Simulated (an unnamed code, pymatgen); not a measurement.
## Indexing a powder pattern

A single-phase powder gives the lines below with Cu Kα (mean) X-rays, λ = 1.54184 Å. Its formula is Na3MnAs2.

Calculated pattern (pymatgen): kinematic powder X-ray diffraction, neutral independent atoms without anomalous dispersion, Lorentz-polarisation factor of an unpolarised beam without monochromator, isotropic B of 0.25 Å² (As), 0.26 Å² (Mn) and 0.4 Å² (Na). Listed are lines of intensity 2 or more between 10° and 65°.

```tsv
2θ (°)	I
13.290	20.2
19.052	3.7
23.301	100.0
33.060	11.3
38.435	77.9
38.658	44.1
41.052	4.5
45.236	9.4
45.626	31.6
49.503	9.9
51.758	6.0
55.146	4.0
55.821	14.0
58.888	5.5
60.982	7.4
61.300	6.3
```

Find the lattice, the cell and the symmetry.

A cell with tetragonal axes accounts for every line: 1/d² = (h² + k²)/a² + l²/c². Least squares over the listed lines gives 1/a² = 0.046084 and 1/c² = 0.022532 Å⁻².

| 2θ (°) | 1/d² obs | hkl | 1/d² calc |
| --- | --- | --- | --- |
| 13.290 | 0.02253 | 001 | 0.02253 |
| 19.052 | 0.04608 | 100 | 0.04608 |
| 23.301 | 0.06862 | 101 | 0.06862 |
| 33.060 | 0.13621 | 102 | 0.13621 |
| 38.435 | 0.18230 | 112 | 0.18229 |
| 38.658 | 0.18434 | 200 | 0.18434 |
| 41.052 | 0.20686 | 201 | 0.20687 |
| 45.236 | 0.24887 | 103 | 0.24887 |
| 45.626 | 0.25295 | 211 | 0.25295 |
| 49.503 | 0.29495 | 113 | 0.29495 |
| 51.758 | 0.32055 | 212 | 0.32055 |
| 55.146 | 0.36051 | 004 | 0.36051 |
| 55.821 | 0.36867 | 220 | 0.36867 |
| 58.888 | 0.40659 | 104 | 0.40659 |
| 60.982 | 0.43320 | 213 | 0.43320 |
| 61.300 | 0.43729 | 301 | 0.43729 |

Cell: a = 4.6583 Å, c = 6.6620 Å; volume 144.6 Å³.

In the true structure no condition holds for general hkl: the lattice is primitive. The space group sets no further condition on zones or rows. Absences alone leave P4, P-4, P4/m, P422, P4mm, P-42m, P-4m2 and P4/mmm; intensities must choose among them.

In the model, 1 formula unit of Na3MnAs2 fills the cell, 24.1 Å³ a site, density 3.14 g/cm³.

The structure behind the pattern is Na3MnAs2 in P-4m2 (no. 115):

```
site  atom    x    y       z
  2g    As  1/2    0  0.7098
  1d    Mn    0    0     1/2
  1c    Na  1/2  1/2     1/2
  1a    Na    0    0       0
  1b    Na  1/2  1/2       0
```

A made-up structure: cell and coordinates come from a PBE relaxation of a made-up starting structure.

Wall times of the underlying runs (Na3MnAs2), all on 4 threads of Arm Neoverse V1, shared host:

| program | run | level | atoms | k-mesh | cutoff | wall time |
| --- | --- | --- | --- | --- | --- | --- |
| pymatgen | X-ray powder pattern | – | – | – | – | 1.6 s |
| unnamed code | cell relaxation | PBE, spin-polarised | 6 | 6×6×4 | 420 eV | 56 s |

[Logs are printed without paths, hosts, clocks, repeated set-up lines and the standing remarks that a program may print on its own settings, such as how far it seeks lower states.]

[A formula made up here can match a known compound.]
